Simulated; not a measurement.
Computed results, one entry a study.

## Cu3OF: relaxing a made-up structure

The structure is cubic, space group Pm-3m (No. 221). The conventional cell has a = 3.927 Å, b = 3.927 Å, c = 3.927 Å, α = 90.00°, β = 90.00°, γ = 90.00°. Nearest to Cu lie 2 O at 1.96 Å. Nearest to F lie 12 Cu at 2.78 Å. O has 6 Cu at 1.96 Å nearest. Farther neighbours and most contacts between anions are not listed.

```
method               : DFT, PBE, plane-wave PAW, files of the set soft_1, scalar-relativistic, ferromagnetic start, cell and ions relaxed at zero pressure; PAW set soft_1
program              : unnamed code
settings             : cutoff 420 eV, 8×8×8 k-mesh, Fermi-Dirac occupations, smearing width 0.05 eV, collinear spin, PAW set soft 1, starting moments 0.6 0.6 0.6 0 0 μB
cost                 : 1 run, 23 s in all on 4 threads of Arm Neoverse V1, shared host (the runs of this entry)
notes                : The program’s warnings: seeded moment not kept.
space group, relaxed : Pm-3m
conventional cell    : a = 3.927, b = 3.927, c = 3.927 Å; α = 90.0°, β = 90.0°, γ = 90.0°
volume per atom      : 12.12 Å³ (guess 8.95)
total moment         : 0.00 μB in the cell of 5 atoms
```

Cu3OF relaxes to Pm-3m with a = 3.927, b = 3.927 and c = 3.927 Å. The guessed volume was 26 % too small.

### MgCu2Se2: relaxing a made-up structure

The structure is tetragonal, space group I4/mmm (No. 139). The conventional cell has a = 3.666 Å, b = 3.666 Å, c = 13.444 Å, α = 90.00°, β = 90.00°, γ = 90.00°. Se has 4 Cu at 2.54 Å and 4 Mg at 3.05 Å nearest. Nearest to Cu lie 4 Se at 2.54 Å and 4 Cu at 2.59 Å. Mg has 8 Se at 3.05 Å nearest. Farther neighbours and most contacts between anions are not listed.

```
method               : DFT, PBE, plane-wave PAW, files of the set soft_1, scalar-relativistic, ferromagnetic start, cell and ions relaxed at zero pressure; PAW set soft_1
program              : unnamed code
settings             : cutoff 420 eV, 10×10×10 k-mesh, Fermi-Dirac occupations, smearing width 0.05 eV, collinear spin, PAW set soft 1, starting moments 0 0 0.6 0.6 0 μB
cost                 : 1 run, 2.2 min in all on 4 threads of Arm Neoverse V1, shared host (the runs of this entry)
notes                : The program’s warnings: seeded moment not kept.
space group, relaxed : I4/mmm
conventional cell    : a = 3.666, b = 3.666, c = 13.444 Å; α = 90.0°, β = 90.0°, γ = 90.0°
volume per atom      : 18.07 Å³ (guess 16.65)
total moment         : 0.00 μB in the cell of 5 atoms
```

MgCu2Se2 relaxes to I4/mmm with a = 3.666, b = 3.666 and c = 13.444 Å. The guessed volume was 8 % too small.

[Logs are printed without paths, hosts, clocks, repeated set-up lines and the standing remarks that a program may print on its own settings, such as how far it seeks lower states.]

[Hosts, paths, dates, database ids (printed as entryN), source tags and the programs' standing remarks are cut or masked in the printed files.]
